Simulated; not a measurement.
# Simulated STM of W(110)-(rectangular two-atom cell)-I, hollow site, part 3 of 3

Wanted: filled- and empty-state images of W(110)-(rectangular two-atom cell)-I, hollow site.

Plane-wave DFT, PBE, built-in PAW (the session's first sound run).

So far, work function, upper face (eV): step 2 (relaxing the slab) 3.59.

### 3. Images and spectra (continued)

Level of this step: plane-wave DFT, PBE, built-in PAW; Tersoff-Hamann images.

Projected DOS per atom over height of the atomic layer and energy from the Fermi level. Layers: W2 W2 W2 W2 I from below.

Values in states/eV, 22 rows by 5 columns, each cell a mean:
```
0.92 0.85 0.87 0.74 0.09
1.05 1.17 1.27 1.06 0.12
1.44 1.67 1.78 1.43 0.23
1.46 1.30 1.25 1.36 0.25
1.23 1.14 1.13 1.48 0.27
1.11 1.18 1.02 1.14 0.22
1.11 1.09 1.04 1.13 0.31
0.98 0.78 0.73 0.91 0.21
1.00 0.61 0.58 0.81 0.26
0.90 0.47 0.43 0.67 0.28
0.96 0.40 0.41 0.88 0.41
1.01 0.38 0.41 0.93 0.36
1.19 0.46 0.44 0.88 0.30
1.83 0.91 0.84 1.07 0.36
1.46 1.08 1.21 1.38 0.41
1.25 1.22 1.27 1.18 0.45
1.30 1.31 1.29 1.15 0.43
1.03 1.81 1.75 0.95 0.73
0.54 0.68 0.80 0.82 1.31
0.53 0.64 0.75 0.77 1.02
0.99 1.12 0.97 0.82 0.94
0.63 1.09 0.93 0.79 1.20
```
Columns: height of the atomic layer (Å) from 8.5 to 17.6; rows upwards: energy from the Fermi level (eV) from -4.97 to 3.92.

Band density in the ca plane at fractional y = 0.000, with atoms of W and I within 0.2 Å of it.

Ten steps, logarithmic in the rise over the least value, from '0' (0.00 × 1e-3 Å⁻³) to '9' (9.18 × 1e-3 Å⁻³), each cell a mean:
```
89975234456777776566642565544210000000000000
78864344445677776666643435434321000000000000
65544555434566666667643426544321000000000000
64445677543445556788753445555321000000000000
54456788754333457998753455554321000000000000
44457878875422357997765544443210000000000000
44457777865433346788887543332110000000000000
54456777654444345798987643221100000000000000
54445676544555434577887542211100000000000000
67644555545677543457876533221100000000000000
89864344556887754467765444432110000000000000
89975234557877765567653466653210000000000000
```
Columns run along c (16.0 Å, from fractional 0.32 to 0.93 of the cell), rows up along a (4.5 Å). Atoms in or near the plane, at fractional coordinates: W at (0.32, 0.00), W at (0.41, 0.50), W at (0.49, 0.00), W at (0.58, 0.50), I at (0.67, 0.82).

Band density in the ca plane at fractional y = 0.000, with atoms of W and I within 0.2 Å of it.

Ten steps, logarithmic in the rise over the least value, from '0' (0.00 × 1e-2 Å⁻³) to '9' (7.35 × 1e-2 Å⁻³), each cell a mean:
```
89864223456777764566642565444321000000000000
88754333444577665567644535444321000000000000
66544554444566655577754536645421000000000000
65555666544455445788754544555421000000000000
65556677654333357998755555554321000000000000
55557777764332358998876555443210000000000000
55556777764333356898887654322110000000000000
65555677644444345798887643211100000000000000
65444555444455444567887542111000000000000000
77644444444676543357776533211000000000000000
89864333456787654357765444432100000000000000
89964223567877864456653456543210000000000000
```
Columns run along c (16.0 Å, from fractional 0.32 to 0.93 of the cell), rows up along a (4.5 Å). Atoms in or near the plane, at fractional coordinates: W at (0.32, 0.00), W at (0.41, 0.50), W at (0.49, 0.00), W at (0.58, 0.50), I at (0.67, 0.82).

Band density in the ca plane at fractional y = 0.000, with atoms of W and I within 0.2 Å of it.

Ten steps, logarithmic in the rise over the least value, from '0' (0.00 Å⁻³) to '9' (0.18 Å⁻³), each cell a mean:
```
99865334556777765556533565554321000000000000
89754444445577655566644535544321000000000000
76544555444566544567644536645321000000000000
76555676544454445788754555555321000000000000
76666677654443357998865555554321000000000000
66667778865433458999986555443210000000000000
76667777764443457899986543332110000000000000
76555677544444445798887532211100000000000000
76555566444555444578886532111000000000000000
87654455444676444467876432221100000000000000
99865444456777654457764345542110000000000000
99975334567877875456653466654210000000000000
```
Columns run along c (16.0 Å, from fractional 0.32 to 0.93 of the cell), rows up along a (4.5 Å). Atoms in or near the plane, at fractional coordinates: W at (0.32, 0.00), W at (0.41, 0.50), W at (0.49, 0.00), W at (0.58, 0.50), I at (0.67, 0.82).

By hand: a state at energy E under a flat barrier decays with κ = 0.512 √(barrier in eV) Å⁻¹. For the window at +0.05 V the mean barrier is 3.63 − (+0.03) = 3.61 eV, so κ = 0.97 Å⁻¹ for states at the zone centre; the fit gives 1.13 Å⁻¹. It is larger, as for states with momentum along the surface, which decay faster.

Over the biases and setpoints the corrugation runs from 0.18 to 0.74 Å.

### 4. The same run with other settings

A run with a changed input: it repeats the earlier run that gave the images with kpoints.mp_grid.grid from [14, 20, 1] to [4, 5, 1]; its output block differs too.

The input, input.yaml:

```yaml
crystal:
  lattice:
    - [4.4689148571, 0.0, 0.0]
    - [0.0, 3.16, 0.0]
    - [0.0, 0.0, 26.3705493101]
  atoms:
    - { symbol: W, position: [0.0, 0.0, 0.3223292735] }
    - { symbol: W, position: [0.5, 0.5, 0.3223292735] }
    - { symbol: W, position: [0.0, 0.5, 0.4070623369] }
    - { symbol: W, position: [0.5, 0.0, 0.4070623369] }
    - { symbol: W, position: [0.0030552699, 0.0, 0.4927893784] }
    - { symbol: W, position: [0.5004265739, 0.5, 0.4932810636] }
    - { symbol: W, position: [0.0103840166, 0.5, 0.5779376198] }
    - { symbol: W, position: [0.4961327293, 0.0, 0.576132375] }
    - { symbol: I, position: [0.8193125853, 0.0, 0.6661406682] }
kpoints:
  mp_grid: { grid: [4, 5, 1] }
hamiltonian:
  xc: pbe
scf:
  occupations: { method: fermi_dirac, width: 0.05 }
  convergence: { dr2_threshold: 1.0e-09 }
  n_extra_bands: 20
efield:
  axis: 3
  dipole_correction: true
  ramp_position: 0.97
  ramp_width: 0.06
output:
  band_densities: [{ e_range: [-0.4, 0] }, { e_range: [0, 0.4] }]
  write_potential: true
  write_density: true
  volumetric_format: npy
```

The run is started by

```sh
dft run input.yaml --threads 4 --pin off --max-ram 6144MiB --backend cpu --events-out ev --progress --plain --runs-dir out
```

Numbers of over 12 decimals in the logs are rounded to 6 here.

Log:

```text
[...]
Crystal: 9 atoms, lattice volume = 372.399 Å³
Basis set: ecut = 420 eV, 7293 PW (Γ)
Bands: 85, of which v1, the nominal top of the filled ones, is band 65 counted from 1 (64 counted from 0)
Symmetry: 2 space group operations
[...]
k-points: 9 of 20 (time reversal used)
[...]
SCF iter   1: F=—  HF=-90586.982762 eV  |F-HF|=—  |Δ(HF+E_count)|=         —  Δρ=7.68e-3  dr2=2.92e0  ethr=1.77e-3  p=0.119 e·Å  D=5.81e-2 V/Å  ΔV_dip=-1.53 eV  dr2_dipole=6.30e-1  V_vac-E_F(+/−)=3.55/5.08 eV  ⟨swp⟩=8.8  Hψ=3535  notcnv=0  defer=23
[...]
SCF iter  12: F=-90586.888378 eV  HF=-90586.888378 eV  |F-HF|=0.00e0  |Δ(HF+E_count)|=   2.04e-9  Δρ=1.68e-7  dr2=2.96e-10  ethr=1.00e-12  p=0.090 e·Å  D=4.38e-2 V/Å  ΔV_dip=-1.16 eV  dr2_dipole=9.11e-11  V_vac-E_F(+/−)=3.61/4.76 eV  ⟨swp⟩=14.9  Hψ=2676  notcnv=0
SCF 1 converged in 12 iterations: F = -90586.888378 eV  dr2 = 2.96e-10
[...]
SCF converged after 12 iterations
Free energy (F): -90586.888378 eV
[...]
Internal energy: -90586.839867 eV  (E = F + TS)
E sigma→0 (E₀):  -90586.864123 eV
Entropy (-TS):   -0.048511 eV (-5.390 meV/atom)
Fermi energy:    6.232105 eV
Dipole field:    D = 0.043804 V/Å  (p = 0.090148 e·Å, saw-weighted, corrected)
Work function:   Φ+ = 3.6092 eV   Φ− = 4.7643 eV
[...]
--- Band table (eV; the first three rows and the last of 9) ---
  k-point 0: bands = [... 61 lower, 6.1123, 6.1445, 6.5051, 6.7753, 7.0274, 7.3114, 7.6602, 7.6916, ... 16 higher]
  k-point 1: bands = [... 61 lower, 5.2959, 5.5873, 6.0365, 6.3094, 6.8270, 7.0766, 7.5238, 7.7881, ... 16 higher]
  k-point 2: bands = [... 61 lower, 4.8377, 5.3068, 5.4550, 5.6903, 5.7300, 6.3203, 6.9629, 7.0884, ... 16 higher]
  k-point 8: bands = [... 61 lower, 6.1200, 6.3026, 6.3266, 7.2608, 7.7133, 7.8252, 7.9437, 8.0886, ... 16 higher]
--- Band densities, each state counted as filled ---
  window                                       electrons  max residual (eV)  cut levels
  e_range: [-0.4, 0]                            1.800000             2.8e-6           0
  e_range: [0, 0.4]                             2.800000             2.6e-5           0
```

The job ended after 23 s (4 threads of Intel Xeon Platinum 8175M at 2.50GHz (Skylake/Cascade Lake), shared host; peak memory 1.1 GiB; 83 s of CPU time).

| quantity | this run | earlier run | difference |
| --- | --- | --- | --- |
| work function, upper face (eV) | 3.609 | 3.632 | -0.023 |
| work function, lower face (eV) | 4.764 | 4.920 | -0.16 |
| dipole along the normal (e·Å) | 0.09015 | 0.1005 | -0.010 |
| decay constant at -0.4 V (Å⁻¹) | 1.073 | 1.131 | -0.058 |
| corrugation at -0.4 V, setpoint from 3 Å (Å) | 0.6281 | 0.7376 | -0.11 |
| decay constant at +0.4 V (Å⁻¹) | 1.151 | 1.091 | 0.060 |
| corrugation at +0.4 V, setpoint from 3 Å (Å) | 0.8561 | 0.5800 | 0.28 |

What moves beyond 0.01 in its unit (for the dipole 0.5 % and 5e-5 e·Å, for corrugations under 0.1 Å a tenth of their size): corrugation at +0.4 V, setpoint from 3 Å (+0.276 Å), dipole along the normal (-0.0104 e·Å), work function, lower face (-0.156 eV), corrugation at -0.4 V, setpoint from 3 Å (-0.11 Å) and decay constant at +0.4 V (+0.0602 Å⁻¹), among others.

The change shows in the results, which are not taken further.

### 5. A changed input

Another changed input: it repeats the earlier run that gave the images with efield.dipole_correction from true to false and efield.amplitude to 0.05; its output block differs too.

Changes to input.yaml since step 4:

```diff
@@ -16,3 +16,3 @@
 kpoints:
-  mp_grid: { grid: [4, 5, 1] }
+  mp_grid: { grid: [14, 20, 1] }
 hamiltonian:
@@ -25,5 +25,6 @@
   axis: 3
-  dipole_correction: true
+  dipole_correction: false
   ramp_position: 0.97
   ramp_width: 0.06
+  amplitude: 0.05
 output:
```

Log:

```text
[...]
Crystal: 9 atoms, lattice volume = 372.399 Å³
Basis set: ecut = 420 eV, 7293 PW (Γ)
Bands: 85, of which v1, the nominal top of the filled ones, is band 65 counted from 1 (64 counted from 0)
Symmetry: 2 space group operations
[...]
k-points: 88 of 280 (time reversal used)
[...]
SCF iter   1: F=—  HF=-90587.329375 eV  |F-HF|=—  |Δ(HF+E_count)|=         —  Δρ=1.13e-2  dr2=2.17e1  ethr=1.77e-3  p=0.119 e·Å  V_vac-E_F(+/−)=4.95/3.87 eV  ⟨swp⟩=8.3  Hψ=34141  notcnv=0  defer=249
[...]
SCF iter  11: F=-90586.975151 eV  HF=-90586.975151 eV  |F-HF|=6.11e-10  |Δ(HF+E_count)|=   4.06e-9  Δρ=2.06e-7  dr2=2.45e-10  ethr=1.00e-12  p=0.276 e·Å  V_vac-E_F(+/−)=4.77/3.87 eV  ⟨swp⟩=15.2  Hψ=28104  notcnv=0
SCF 1 converged in 11 iterations: F = -90586.975151 eV  dr2 = 2.45e-10
[...]
SCF converged after 11 iterations
Free energy (F): -90586.975151 eV
[...]
Internal energy: -90586.927572 eV  (E = F + TS)
E sigma→0 (E₀):  -90586.951362 eV
Entropy (-TS):   -0.047578 eV (-5.286 meV/atom)
Fermi energy:    6.118212 eV
Dipole field:    D = 0.134113 V/Å  (p = 0.276005 e·Å, saw-weighted)
Work function:   not extracted (applied field tilts the vacuum); planar V_es + V_field profile in the machine report
[...]
--- Band table (eV; the first three rows and the last of 88) ---
  k-point 0: bands = [... 61 lower, 6.0184, 6.0519, 6.4102, 6.6816, 6.9338, 7.2189, 7.5750, 7.6003, ... 16 higher]
  k-point 1: bands = [... 61 lower, 5.7209, 6.0200, 6.4260, 6.6546, 7.0075, 7.3273, 7.4663, 7.6171, ... 16 higher]
  k-point 2: bands = [... 61 lower, 5.5870, 5.9659, 6.3074, 6.3688, 7.1535, 7.3773, 7.5699, 7.6911, ... 16 higher]
  k-point 87: bands = [... 61 lower, 6.4693, 6.8573, 6.9149, 7.8405, 7.9626, 8.0060, 8.0315, 8.1007, ... 16 higher]
--- Band densities, each state counted as filled ---
  window                                       electrons  max residual (eV)  cut levels
  e_range: [-0.4, 0]                            2.514286             4.7e-6           0
  e_range: [0, 0.4]                             2.321429             6.7e-5           0
```

Elapsed: 3 min, on 4 threads; peak memory 3 GiB; 12 min of CPU time.

| quantity | this run | earlier run | difference |
| --- | --- | --- | --- |
| dipole along the normal (e·Å) | 0.2760 | 0.1005 | 0.18 |
| decay constant at -0.4 V (Å⁻¹) | 1.207 | 1.131 | 0.076 |
| corrugation at -0.4 V, setpoint from 3 Å (Å) | 0.7218 | 0.7376 | -0.016 |
| decay constant at +0.4 V (Å⁻¹) | 1.172 | 1.091 | 0.081 |
| corrugation at +0.4 V, setpoint from 3 Å (Å) | 0.5724 | 0.5800 | -0.0076 |

The applied field differs between the two, so the dipoles differ in any case.

With the dipole correction off, the periodic images add a field of their own to the typed one.

Besides the dipole, what moves beyond 0.01 in its unit (for the dipole 0.5 % and 5e-5 e·Å, for corrugations under 0.1 Å a tenth of their size): decay constant at +0.4 V (+0.0807 Å⁻¹), decay constant at -0.4 V (+0.0759 Å⁻¹) and corrugation at -0.4 V, setpoint from 3 Å (-0.0158 Å).

These numbers are not those of the isolated slab.

### 6. Results

* work function: 3.63 eV
* filled states, sample bias -0.05 V, setpoint the mean density at 3 Å: corrugation 0.54 Å, highest over I
* filled states, sample bias -0.05 V, setpoint the mean density at 4.5 Å: corrugation 0.19 Å, highest over I
* filled states, sample bias -0.4 V, setpoint the mean density at 3 Å: corrugation 0.74 Å, highest over I
* filled states, sample bias -0.4 V, setpoint the mean density at 4.5 Å: corrugation 0.30 Å, highest over I
* filled states, sample bias -1.2 V, setpoint the mean density at 3 Å: corrugation 0.72 Å, highest over I
* filled states, sample bias -1.2 V, setpoint the mean density at 4.5 Å: corrugation 0.32 Å, highest over I
* empty states, sample bias +0.05 V, setpoint the mean density at 3 Å: corrugation 0.51 Å, highest over I
* empty states, sample bias +0.05 V, setpoint the mean density at 4.5 Å: corrugation 0.22 Å, highest over I
* empty states, sample bias +0.4 V, setpoint the mean density at 3 Å: corrugation 0.58 Å, highest over I
* empty states, sample bias +0.4 V, setpoint the mean density at 4.5 Å: corrugation 0.22 Å, highest over I
* empty states, sample bias +1.2 V, setpoint the mean density at 3 Å: corrugation 0.55 Å, highest over I
* empty states, sample bias +1.2 V, setpoint the mean density at 4.5 Å: corrugation 0.18 Å, highest over I

The bright spots lie over I in the filled states and over I in the empty states, with corrugations from 0.18 to 0.74 Å. Between 3 and 5 Å the density falls as exp(−2κz) with κ from 1.01 to 1.16 Å⁻¹, so the current drops by a factor of 7.5 to 10 per ångström. Windows of 0.1 eV or less hold few states of the mesh, so their images are sensitive to sampling. The Tersoff-Hamann model takes an s-wave tip and leaves out forces between tip and sample. The in-plane cell was held at the value typed in, not relaxed. Spin-orbit coupling is left out, which matters for the bands of elements this heavy.

[Logs are printed without paths, hosts, clocks, repeated set-up lines and the standing remarks that a program may print on its own settings, such as how far it seeks lower states.]

[Hosts, paths, dates, database ids (printed as entryN), source tags and the programs' standing remarks are cut or masked in the printed files.]
